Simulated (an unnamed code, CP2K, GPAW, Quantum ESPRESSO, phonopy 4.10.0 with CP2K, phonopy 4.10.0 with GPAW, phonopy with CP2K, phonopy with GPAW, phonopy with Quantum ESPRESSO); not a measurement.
# BiB (F-43m): zone-centre modes from displaced atoms

Wanted: relaxed cell and Γ modes of BiB (F-43m), from more than one program.

Program: the unnamed code. Level of theory: DFT LDA, scalar-relativistic, plane waves, PAW (first level). Results are calculated unless marked as measured.

This is a report of a sequence of runs, with most program output left out.

The structure was built from a prototype and need not be the compound's stable phase.

In doubt: the program warns that the response may not be converged on this k-mesh (step 6), which bears on the force constants and all frequencies.

## 1. The starting structure

The structure is cubic, space group F-43m (No. 216). The conventional cell has a = 5.644 Å, b = 5.644 Å, c = 5.644 Å, α = 90.00°, β = 90.00°, γ = 90.00°. B has 4 Bi at 2.44 Å nearest. Bi has 4 B at 2.44 Å nearest. Farther neighbours are not listed.

Coordinates:

```cif
data_structure
_symmetry_space_group_name_H-M 'P 1'
_symmetry_Int_Tables_number 1
_cell_length_a 3.9910
_cell_length_b 3.9910
_cell_length_c 3.9910
_cell_angle_alpha 60.000
_cell_angle_beta 60.000
_cell_angle_gamma 60.000
_cell_volume 44.95
loop_
_atom_site_label
_atom_site_type_symbol
_atom_site_fract_x
_atom_site_fract_y
_atom_site_fract_z
_atom_site_occupancy
B1 B 0.00000 0.00000 0.00000 1
Bi2 Bi 0.25000 0.25000 0.25000 1
```

## 2. A probe with smearing

A cheap run with smearing and empty bands tells whether the crystal has a gap, which sets the smearing width and the k meshes later on.

input.yaml

```yaml
crystal:
  lattice:
    - [0.0, 2.82209, 2.82209]
    - [2.82209, 0.0, 2.82209]
    - [2.82209, 2.82209, 0.0]
  atoms:
    - { symbol: B, position: [0.0, 0.0, 0.0] }
    - { symbol: Bi, position: [0.25, 0.25, 0.25] }
kpoints:
  mp_grid: { grid: [6, 6, 6] }
hamiltonian:
  xc: lda
scf:
  occupations: { method: gaussian, width: 0.1 }
output:
  forces: true
  stress: true
  eigenvalues: true
```

Run with:

```console
$ dft run input.yaml --threads 2 --pin off --max-ram 5120MiB --backend cpu --events-out ev --progress --plain --runs-dir out
```

The job ended after 0.65 s (2 threads of Arm Neoverse V1, shared host; peak memory 0.27 GiB).

Numbers from this step:

```yaml
pressure: -8.194 GPa
volume_per_atom: 22.48 Å³
gap_on_the_k_mesh: 0 eV
```

No gap opens on this mesh, so smearing is kept; the start stands at -8.2 GPa.

## 3. Rough relaxation

The start is far from rest, so a first relaxation with loose thresholds takes it most of the way.

Edit input.yaml of step 2 so:

```diff
@@ -18 +18,6 @@
   eigenvalues: true
+relax:
+  adjacent_minimum: "off"
+  f_tol: 0.05
+  max_steps: 80
+  cell: { stress_tol: 0.5 }
```

Elapsed: 3.3 s, on 2 threads; peak memory 0.28 GiB.

The steps of the relaxation:

| step | energy less that of the first step (eV) | largest force component (eV/Å) | pressure (GPa) | volume (Å³) |
| --- | --- | --- | --- | --- |
| 1 | 0.0000 | 0.0000 | -8.19 | 44.95 |
| 2 | -0.1549 | 0.0000 | 2.01 | 38.69 |
| 3 | -0.1592 | 0.0000 | -0.53 | 39.78 |
| 4 | -0.1598 | 0.0000 | -0.02 | 39.55 |
| 5* | -0.1580 | 0.0000 | -0.06 | 39.55 |

Relaxation steps marked * repeat the geometry before them on a plane-wave basis chosen anew for their cell, so energy and pressure can jump there.

The run keeps the 24 symmetry operations that it works with, so distortions that break them were not tested.

```
conventional cell, symmetrised  before  after   change
                         a (Å)   5.644  5.408   -4.2 %
                         b (Å)   5.644  5.408   -4.2 %
                         c (Å)   5.644  5.408   -4.2 %
              volume (Å³/atom)   22.48  19.78  -12.0 %
```

Final coordinates:

```
B Bi
1.0
     0.00000    2.70421    2.70421
     2.70421    0.00000    2.70421
     2.70421    2.70421    0.00000
B Bi
1 1
Direct
  0.00000 0.00000 0.00000
  0.25000 0.25000 0.25000
```

Worked out from the results:

| Property | Result |
| --- | --- |
| pressure | -0.05542 GPa |
| volume per atom | 19.78 Å³ |
| gap on the k-mesh | 0.5869 eV |

## 4. Relaxation

Harmonic phonons need atoms free of forces, and the cell at zero pressure is wanted, so the reference level first brings cell and atoms to rest.

input.yaml

```yaml
crystal:
  lattice:
    - [0.0, 2.7042143313, 2.7042143313]
    - [2.7042143313, 0.0, 2.7042143313]
    - [2.7042143313, 2.7042143313, 0.0]
  atoms:
    - { symbol: B, position: [0.0, 0.0, 0.0] }
    - { symbol: Bi, position: [0.25, 0.25, 0.25] }
kpoints:
  mp_grid: { grid: [10, 10, 10] }
hamiltonian:
  xc: lda
scf:
  occupations: { method: gaussian, width: 0.02 }
output:
  forces: true
  stress: true
  eigenvalues: true
  write_density: true
  write_potential: true
  elf: true
  volumetric_format: npy
relax:
  adjacent_minimum: "off"
  f_tol: 0.005
  max_steps: 80
  cell: { stress_tol: 0.05 }
```

Elapsed: 4.4 s, on 2 threads; peak memory 0.32 GiB; 8.5 s of CPU time.

Little changed from the start: no atom moved by 0.005 Å and no cell edge by 0.1 %.

Numbers from this step:

```
pressure          : -0.04796 GPa
gap on the k-mesh : 0.5820 eV
volume per atom   : 19.81 Å³
```

## 5. Tight relaxation

Linear response wants forces and stress near zero, so the relaxation is tightened. Mesh or smearing change with it, which can move the cell a little.

input.yaml

```yaml
crystal:
  lattice:
    - [0.0, 2.7058904553, 2.7058904553]
    - [2.7058904553, 0.0, 2.7058904553]
    - [2.7058904553, 2.7058904553, 0.0]
  atoms:
    - { symbol: B, position: [0.0, 0.0, 0.0] }
    - { symbol: Bi, position: [0.25, 0.25, 0.25] }
kpoints:
  mp_grid: { grid: [12, 12, 12] }
hamiltonian:
  xc: lda
scf:
  occupations: { method: fixed }
output:
  forces: true
  stress: true
  eigenvalues: true
relax:
  adjacent_minimum: "off"
  f_tol: 0.001
  max_steps: 60
  cell: { stress_tol: 0.01 }
```

It took 8 s on 2 threads; peak memory 0.34 GiB.

Little changed from the start: no atom moved by 0.005 Å and no cell edge by 0.1 %.

Worked out from the results:

```yaml
pressure: -1.71e-4 GPa
gap_on_the_k_mesh: 0.5834 eV
```

The pressure is down to 1.7e-4 GPa. A gap of 0.58 eV has opened in the relaxed cell.

## 6. Linear response in the unnamed code

Linear response needs no supercell and no finite shift, so it serves as the reference. The response to a field is asked too, for the Born charges and infrared strengths.

input.yaml, the sections that differ from step 5:

```yaml
crystal:
  lattice:
    - [0.0, 2.7056023888, 2.7056023888]
    - [2.7056023888, 0.0, 2.7056023888]
    - [2.7056023888, 2.7056023888, 0.0]
  atoms:
    - { symbol: B, position: [0.0, 0.0, 0.0] }
    - { symbol: Bi, position: [0.25, 0.25, 0.25] }
output:
  eigenvalues: true
phonons:
  method: dfpt
  dielectric: true
  rigid_motions: translations
# kpoints, hamiltonian, scf: as in step 5
# relax: removed
```

It took 57 s on 2 threads; peak memory 0.8 GiB.

Worked out from the results:

```yaml
sum_rule_residual_before_enforcement: 3.99e-4 eV/Å²
miss_of_the_charge_sum_rule: 1.31e-4 e
estimated_error_of_the_dielectric_tensor: 0.04742
estimated_error_of_the_born_charges: 0.01589 e
highest_optical_zone_centre_mode_no_lo_to_term: 538.9 cm⁻¹
lowest_optical_zone_centre_mode: 538.9 cm⁻¹
mean_high_frequency_dielectric_constant: 16.14
largest_born_charge_in_size_third_of_the_trace: 1.237 e
mean_static_dielectric_constant: 16.77
highest_mode_moved_by_the_lo_to_term: 549.4 cm⁻¹
```

No LO-TO term; unit eigenvectors of the mass-weighted matrix. Modes at Γ, with each element's share of the kinetic energy:

```
mode  frequency (cm⁻¹)  symmetry  B %  Bi %
   1               0.0        T2    5    95
   2               0.0        T2    5    95
   3               0.0        T2    5    95
   4             538.9        T2   95     5
   5             538.9        T2   95     5
   6             538.9        T2   95     5
```

Displacements in mode 4 (538.9 cm⁻¹), the largest set to 1:
```
B1   0.00 -0.76  1.00
Bi2  0.00  0.04 -0.05
```

Transverse modes. Lines of the infrared spectrum (strongest = 100):

```csv
position (cm⁻¹),label,"IR intensity ((D/Å)²/amu), degenerate modes summed, relative"
539,T2,100
```

The lowest optical mode at Γ lies at 539 cm⁻¹.

## 7. Relaxing the cell, CP2K LDA DZVP-MOLOPT-SR-GTH

A level has its own equilibrium cell, which is sought here; levels that aren't relaxed below take the first one's cell. Gaussian orbitals (DZVP-MOLOPT-SR-GTH) carry the states and a plane-wave grid the density; both limit the forces.

This step: DFT LDA, Gaussian and plane waves, DZVP-MOLOPT-SR-GTH basis, GTH pseudopotentials (CP2K 2026.2).

relax.py

```python
import os
import numpy as np
from ase.io import read, write
from ase.units import Rydberg
from ase.calculators.cp2k import CP2K
from ase.constraints import FixSymmetry
from ase.optimize import BFGS
from ase.filters import FrechetCellFilter

INP = '''&FORCE_EVAL
 &DFT
  &XC
   &XC_FUNCTIONAL PADE
   &END
  &END
  &MGRID
   REL_CUTOFF 60
  &END
  &QS
   EPS_DEFAULT 1E-12
  &END
  &KPOINTS
   SCHEME MONKHORST-PACK 12 12 12
   GAMMA_CENTERED T
  &END
  &SCF
   EPS_SCF 2E-8
   SCF_GUESS ATOMIC
   ADDED_MOS 8
   &DIAGONALIZATION
   &END
   &MIXING
    METHOD BROYDEN_MIXING
    ALPHA 0.2
    NBUFFER 10
   &END
   &SMEAR
    METHOD FERMI_DIRAC
    ELECTRONIC_TEMPERATURE 300
   &END
  &END
 &END
&END'''

def calculator(label):
    return CP2K(command='mpirun -n 2 cp2k.psmp -s', label=label, xc=None, basis_set='DZVP-MOLOPT-SR-GTH', basis_set_file='BASIS_MOLOPT',
                potential_file='GTH_POTENTIALS', pseudo_potential='GTH-PADE', cutoff=400 * Rydberg, max_scf=200,
                stress_tensor=True, print_level='MEDIUM', inp=INP)

atoms = read('POSCAR')
atoms.set_constraint(FixSymmetry(atoms, symprec=1e-3))
atoms.calc = calculator('relax')
opt = BFGS(FrechetCellFilter(atoms), trajectory='relax.traj')
if not opt.run(fmax=0.002, steps=80):
    raise RuntimeError('relaxation not converged')
print('cell', atoms.cell.cellpar().round(4), 'volume per atom', round(atoms.get_volume() / len(atoms), 4))
```

POSCAR

```
B  Bi
 1.0000000000000000
     0.0000000000000000    2.7056023887812302    2.7056023887812302
     2.7056023887812302    0.0000000000000000    2.7056023887812302
     2.7056023887812302    2.7056023887812302    0.0000000000000000
 B   Bi 
   1   1
Direct
 -0.0000000000000000  0.0000000000000000  0.0000000000000000
  0.2500000000000000  0.2500000000000000  0.2500000000000000
```

Run with:

```console
$ python relax.py
```

The steps of the relaxation:

```csv
step,energy less that of the first step (eV),volume (Å³)
1,0.0000,39.61
2,-0.0002,39.56
3,-0.0004,39.37
```

```csv
"conventional cell, symmetrised",before,after,change
a (Å),5.411,5.400,-0.2 %
b (Å),5.411,5.400,-0.2 %
c (Å),5.411,5.400,-0.2 %
volume (Å³/atom),19.81,19.68,-0.6 %
```

The relaxed structure:

```xyz
2
Lattice="0.0000 2.7000 2.7000 2.7000 0.0000 2.7000 2.7000 2.7000 0.0000" Properties=species:S:1:pos:R:3 pbc="T T T"
B     0.0000    0.0000    0.0000
Bi    1.3500    1.3500    1.3500
```

Worked out from the results:

* volume per atom: 19.68 Å³

Its volume is 0.6 % below that of the first level.

## 8. Displaced cells, CP2K LDA DZVP-MOLOPT-SR-GTH (own cell)

At the zone centre all cells move alike, so single atoms of the unit cell are moved, by 0.01 Å along the few directions that symmetry leaves unlike.

forces.py

```python
import os
import numpy as np
from ase.io import read, write
from ase.units import Rydberg
from ase.calculators.cp2k import CP2K
from glob import glob

INP = '''&FORCE_EVAL
 &DFT
  &XC
   &XC_FUNCTIONAL PADE
   &END
  &END
  &MGRID
   REL_CUTOFF 60
  &END
  &QS
   EPS_DEFAULT 1E-12
  &END
  &KPOINTS
   SCHEME MONKHORST-PACK 12 12 12
   GAMMA_CENTERED T
  &END
  &SCF
   EPS_SCF 2E-8
   SCF_GUESS ATOMIC
   ADDED_MOS 8
   &DIAGONALIZATION
   &END
   &MIXING
    METHOD BROYDEN_MIXING
    ALPHA 0.2
    NBUFFER 10
   &END
   &SMEAR
    METHOD FERMI_DIRAC
    ELECTRONIC_TEMPERATURE 300
   &END
  &END
 &END
&END'''

def calculator(label):
    return CP2K(command='mpirun -n 2 cp2k.psmp -s', label=label, xc=None, basis_set='DZVP-MOLOPT-SR-GTH', basis_set_file='BASIS_MOLOPT',
                potential_file='GTH_POTENTIALS', pseudo_potential='GTH-PADE', cutoff=400 * Rydberg, max_scf=200,
                stress_tensor=False, print_level='MEDIUM', inp=INP)

forces = []
for name in sorted(glob('POSCAR-*')):
    atoms = read(name, format='vasp')
    atoms.calc = calculator(name.replace('POSCAR', 'disp'))
    forces.append(atoms.get_forces())
    print(name, 'energy', round(atoms.get_potential_energy(), 6), 'eV  largest force', round(float(abs(forces[-1]).max()), 5), 'eV/A', flush=True)
    atoms.calc.close()
np.save('forces.npy', np.array(forces))
```

POSCAR

```
B  Bi
 1.0000000000000000
     0.0000000000000000    2.6999799999999983    2.6999799999999987
     2.6999799999999987    0.0000000000000000    2.6999799999999996
     2.6999799999999987    2.6999799999999992    0.0000000000000000
 B   Bi 
   1   1
Direct
  0.0000000000000000 -0.0000000000000000  0.0000000000000000
  0.2500000000000000  0.2500000000000001  0.2500000000000000
```

displace.py

```python
import phonopy
from phonopy.interface.calculator import read_crystal_structure, write_supercells_with_displacements

cell, info = read_crystal_structure('POSCAR', interface_mode='vasp')
ph = phonopy.Phonopy(cell, supercell_matrix=[1, 1, 1], primitive_matrix='P')
ph.generate_displacements(distance=0.01)
write_supercells_with_displacements('vasp', ph.supercell, ph.supercells_with_displacements)
ph.save('phonopy_disp.yaml')
print(len(ph.supercells_with_displacements), 'displaced supercells of', len(ph.supercell), 'atoms')
```

Run with:

```console
$ python displace.py
$ python forces.py
```

The largest force component is 0.082 eV/Å.

## 9. Force constants by phonopy, CP2K LDA DZVP-MOLOPT-SR-GTH (own cell)

Forces over shifts give the constants, symmetry fills in the rest, and the drift of the forces is removed so that the acoustic modes vanish at Γ.

phonons.py

```python
import numpy as np
import phonopy

ph = phonopy.load('phonopy_disp.yaml', produce_fc=False, is_nac=False)
f = np.load('forces.npy')
ph.forces = f - f.mean(axis=1, keepdims=True)
ph.produce_force_constants()
ph.symmetrize_force_constants()
ph.run_qpoints([[0, 0, 0]])
print('THz', np.round(ph.qpoints.frequencies[0], 3))
ph.set_irreps([0, 0, 0], degeneracy_tolerance=0.05)
ph.show_irreps()
```

Run with:

```console
$ python phonons.py
```

Worked out from the results:

```yaml
highest_optical_zone_centre_mode_no_lo_to_term: 554.8 cm⁻¹
lowest_optical_zone_centre_mode: 554.8 cm⁻¹
```

No LO-TO term; unit eigenvectors of the mass-weighted matrix. Modes at Γ, with each element's share of the kinetic energy:

| mode | frequency (cm⁻¹) | symmetry | B % | Bi % |
| --- | --- | --- | --- | --- |
| 1 | 0.0 | T2 | 5 | 95 |
| 2 | 0.0 | T2 | 5 | 95 |
| 3 | 0.0 | T2 | 5 | 95 |
| 4 | 554.8 | T2 | 95 | 5 |
| 5 | 554.8 | T2 | 95 | 5 |
| 6 | 554.8 | T2 | 95 | 5 |

The highest optical mode goes from 539 cm⁻¹ in the first level to 555 cm⁻¹, in a cell 0.6 % smaller, which alone would push it that way.

## 10. Side by side: unnamed-code LDA and CP2K LDA DZVP-MOLOPT-SR-GTH 400 (own cell)

Both runs label their modes, so like is set beside like.

Worked out from the results:

| Item | Value |
| --- | --- |
| root-mean-square difference | 15.9 cm⁻¹ |
| largest difference | 15.9 cm⁻¹ |

Optical modes, paired by symmetry label. Frequencies side by side, by row:

```
q (reciprocal lattice)  mode  unnamed LDA (cm⁻¹)  CP2K LDA DZVP-MOLOPT-SR-GTH 400 (own cell) (cm⁻¹)
                 0 0 0     4              538.9                                              554.8
                 0 0 0     5              538.9                                              554.8
                 0 0 0     6              538.9                                              554.8
```

The largest difference on the solved modes is 15.9 cm⁻¹, 3.0 % of the first level's highest frequency, on a mode that goes from 539 to 555 cm⁻¹.

## 11. Displaced cells, GPAW LDA szp(dzp)

Atomic orbitals (szp(dzp)) on a grid make a smaller and less complete basis than plane waves.

This step: DFT LDA, scalar-relativistic, numerical atomic orbitals (szp(dzp)), GPAW PAW setups (GPAW 26.7.0).

forces.py

```python
import os
import numpy as np
from ase.io import read, write
from gpaw import GPAW, FermiDirac
from glob import glob
from ase.parallel import parprint, world

def calculator(label):
    return GPAW(mode='lcao', basis='szp(dzp)', h=0.2, xc='LDA', kpts={'size': (12, 12, 12), 'gamma': True},
                occupations=FermiDirac(0.01), convergence={'density': 1e-7}, maxiter=200, txt=label + '.txt')

forces = []
for name in sorted(glob('POSCAR-*')):
    atoms = read(name, format='vasp')
    atoms.calc = calculator(name.replace('POSCAR', 'disp'))
    forces.append(atoms.get_forces())
    parprint(name, 'energy', round(atoms.get_potential_energy(), 6), 'eV  largest force', round(float(abs(forces[-1]).max()), 5), 'eV/A', flush=True)
if world.rank == 0:
    np.save('forces.npy', np.array(forces))
```

POSCAR

```
B  Bi
 1.0000000000000000
     0.0000000000000000    2.7056023887812302    2.7056023887812302
     2.7056023887812302    0.0000000000000000    2.7056023887812302
     2.7056023887812302    2.7056023887812302    0.0000000000000000
 B   Bi 
   1   1
Direct
 -0.0000000000000000  0.0000000000000000  0.0000000000000000
  0.2500000000000000  0.2500000000000000  0.2500000000000000
```

displace.py is that of step 8.

Run with:

```console
$ python displace.py
$ mpirun -n 2 gpaw python forces.py
```

The largest force components lie between 0.095 and 0.10 eV/Å.

## 12. Force constants by phonopy, GPAW LDA szp(dzp)

phonons.py is that of step 9.

Run with:

```console
$ python phonons.py
```

Worked out from the results:

```
highest optical zone-centre mode (no LO-TO term) : 592.2 cm⁻¹
lowest optical zone-centre mode                  : 592.2 cm⁻¹
```

No LO-TO term; unit eigenvectors of the mass-weighted matrix. The modes at Γ (shares of kinetic energy by element, %):

```csv
mode,frequency (cm⁻¹),symmetry,B %,Bi %
1,0.0,T2,5,95
2,0.0,T2,5,95
3,0.0,T2,5,95
4,592.2,T2,95,5
5,592.2,T2,95,5
6,592.2,T2,95,5
```

The highest optical mode goes from 539 cm⁻¹ in the first level to 592 cm⁻¹ in the same cell.

## 13. The two compared: unnamed-code LDA and GPAW LDA szp(dzp)

Numbers from this step:

```
root-mean-square difference : 53.3 cm⁻¹
largest difference          : 53.3 cm⁻¹
```

Optical modes, paired by symmetry label. Frequencies side by side, by row:

| q (reciprocal lattice) | mode | unnamed-code LDA (cm⁻¹) | GPAW LDA szp(dzp) (cm⁻¹) |
| --- | --- | --- | --- |
| 0 0 0 | 4 | 538.9 | 592.2 |
| 0 0 0 | 5 | 538.9 | 592.2 |
| 0 0 0 | 6 | 538.9 | 592.2 |

The largest difference on the solved modes is 53.3 cm⁻¹, 9.9 % of the first level's highest frequency, on a mode that goes from 539 to 592 cm⁻¹. With one functional a miss of this size is no scatter between programs: it points to the atomic-orbital basis, its grid or the pseudopotentials of the second run.

## 14. The ladder

Results are set side by side.

Optical modes at the zone centre, no LO-TO term. Levels:

```csv
level,volume (Å³/atom),highest (cm⁻¹),median (cm⁻¹),lowest optical (cm⁻¹),imaginary modes,CPU time (s)
unnamed-code LDA,19.81,538.9,538.9,538.9,0,111.2
CP2K LDA DZVP-MOLOPT-SR-GTH 400 (own cell),19.68,554.8,554.8,554.8,0,-
GPAW LDA szp(dzp),19.81,592.2,592.2,592.2,0,-
```

The highest mode spans 538.9 to 592.2 cm⁻¹ over the rows.

## 15. Summary of results

| Item | Value |
| --- | --- |
| space group after relaxation | F-43m |
| volume per atom | 19.8 Å³ |
| gap on the k-mesh | 0.583 eV |
| highest and lowest optical mode, unnamed-code LDA | 539 and 539 cm⁻¹ |
| highest and lowest optical mode, CP2K LDA DZVP-MOLOPT-SR-GTH 400 (own cell) | 555 and 555 cm⁻¹ |
| highest and lowest optical mode, GPAW LDA szp(dzp) | 592 and 592 cm⁻¹ |
| highest optical zone-centre mode (no LO-TO term) (first level) | 538.9 cm⁻¹ |

With unnamed-code LDA the optical modes of BiB at the zone centre lie at 539 cm⁻¹, so it is stable at Γ. Without the LO-TO term the highest polar mode is the transverse one. In the first level's cell, GPAW LDA szp(dzp) misses unnamed-code LDA by 9.9 % of its highest frequency (root mean square). Each in its own relaxed cell, CP2K LDA DZVP-MOLOPT-SR-GTH 400 misses unnamed-code LDA by 3.0 % of its highest frequency (root mean square). CP2K LDA DZVP-MOLOPT-SR-GTH 400 (own cell) and GPAW LDA szp(dzp) stand 6.9 % apart by the same measure. The unnamed code's log warns that its response is not converged in the k mesh. Run on this crystal but set aside and not shown: Quantum ESPRESSO LDA (its cell was relaxed at a cutoff where Pulay stress shrinks it; it missed the first level by 0.35 % in the root mean square). No row of the table has an imaginary mode at the zone centre; other wavevectors were not solved. No LO-TO term was added to the displaced-cell results, so polar modes near Γ lack their splitting. These are harmonic frequencies at zero temperature: anharmonic shifts and linewidths and thermal expansion are left out. Spin-orbit coupling is left out, which can matter for the heavy elements here. The unnamed code's log warns that force constants on this k mesh are to be taken as unconverged. The structure is a hypothetical one, built on a prototype.

[Host names and launcher messages were left out of these logs when they were recorded.]

[Logs are printed without paths, hosts, clocks, repeated set-up lines and the standing remarks that a program may print on its own settings, such as how far it seeks lower states.]

[Hosts, paths, dates, database ids (printed as entryN), source tags and the programs' standing remarks are cut or masked in the printed files.]

[This study's Quantum ESPRESSO runs used version 7.5.]
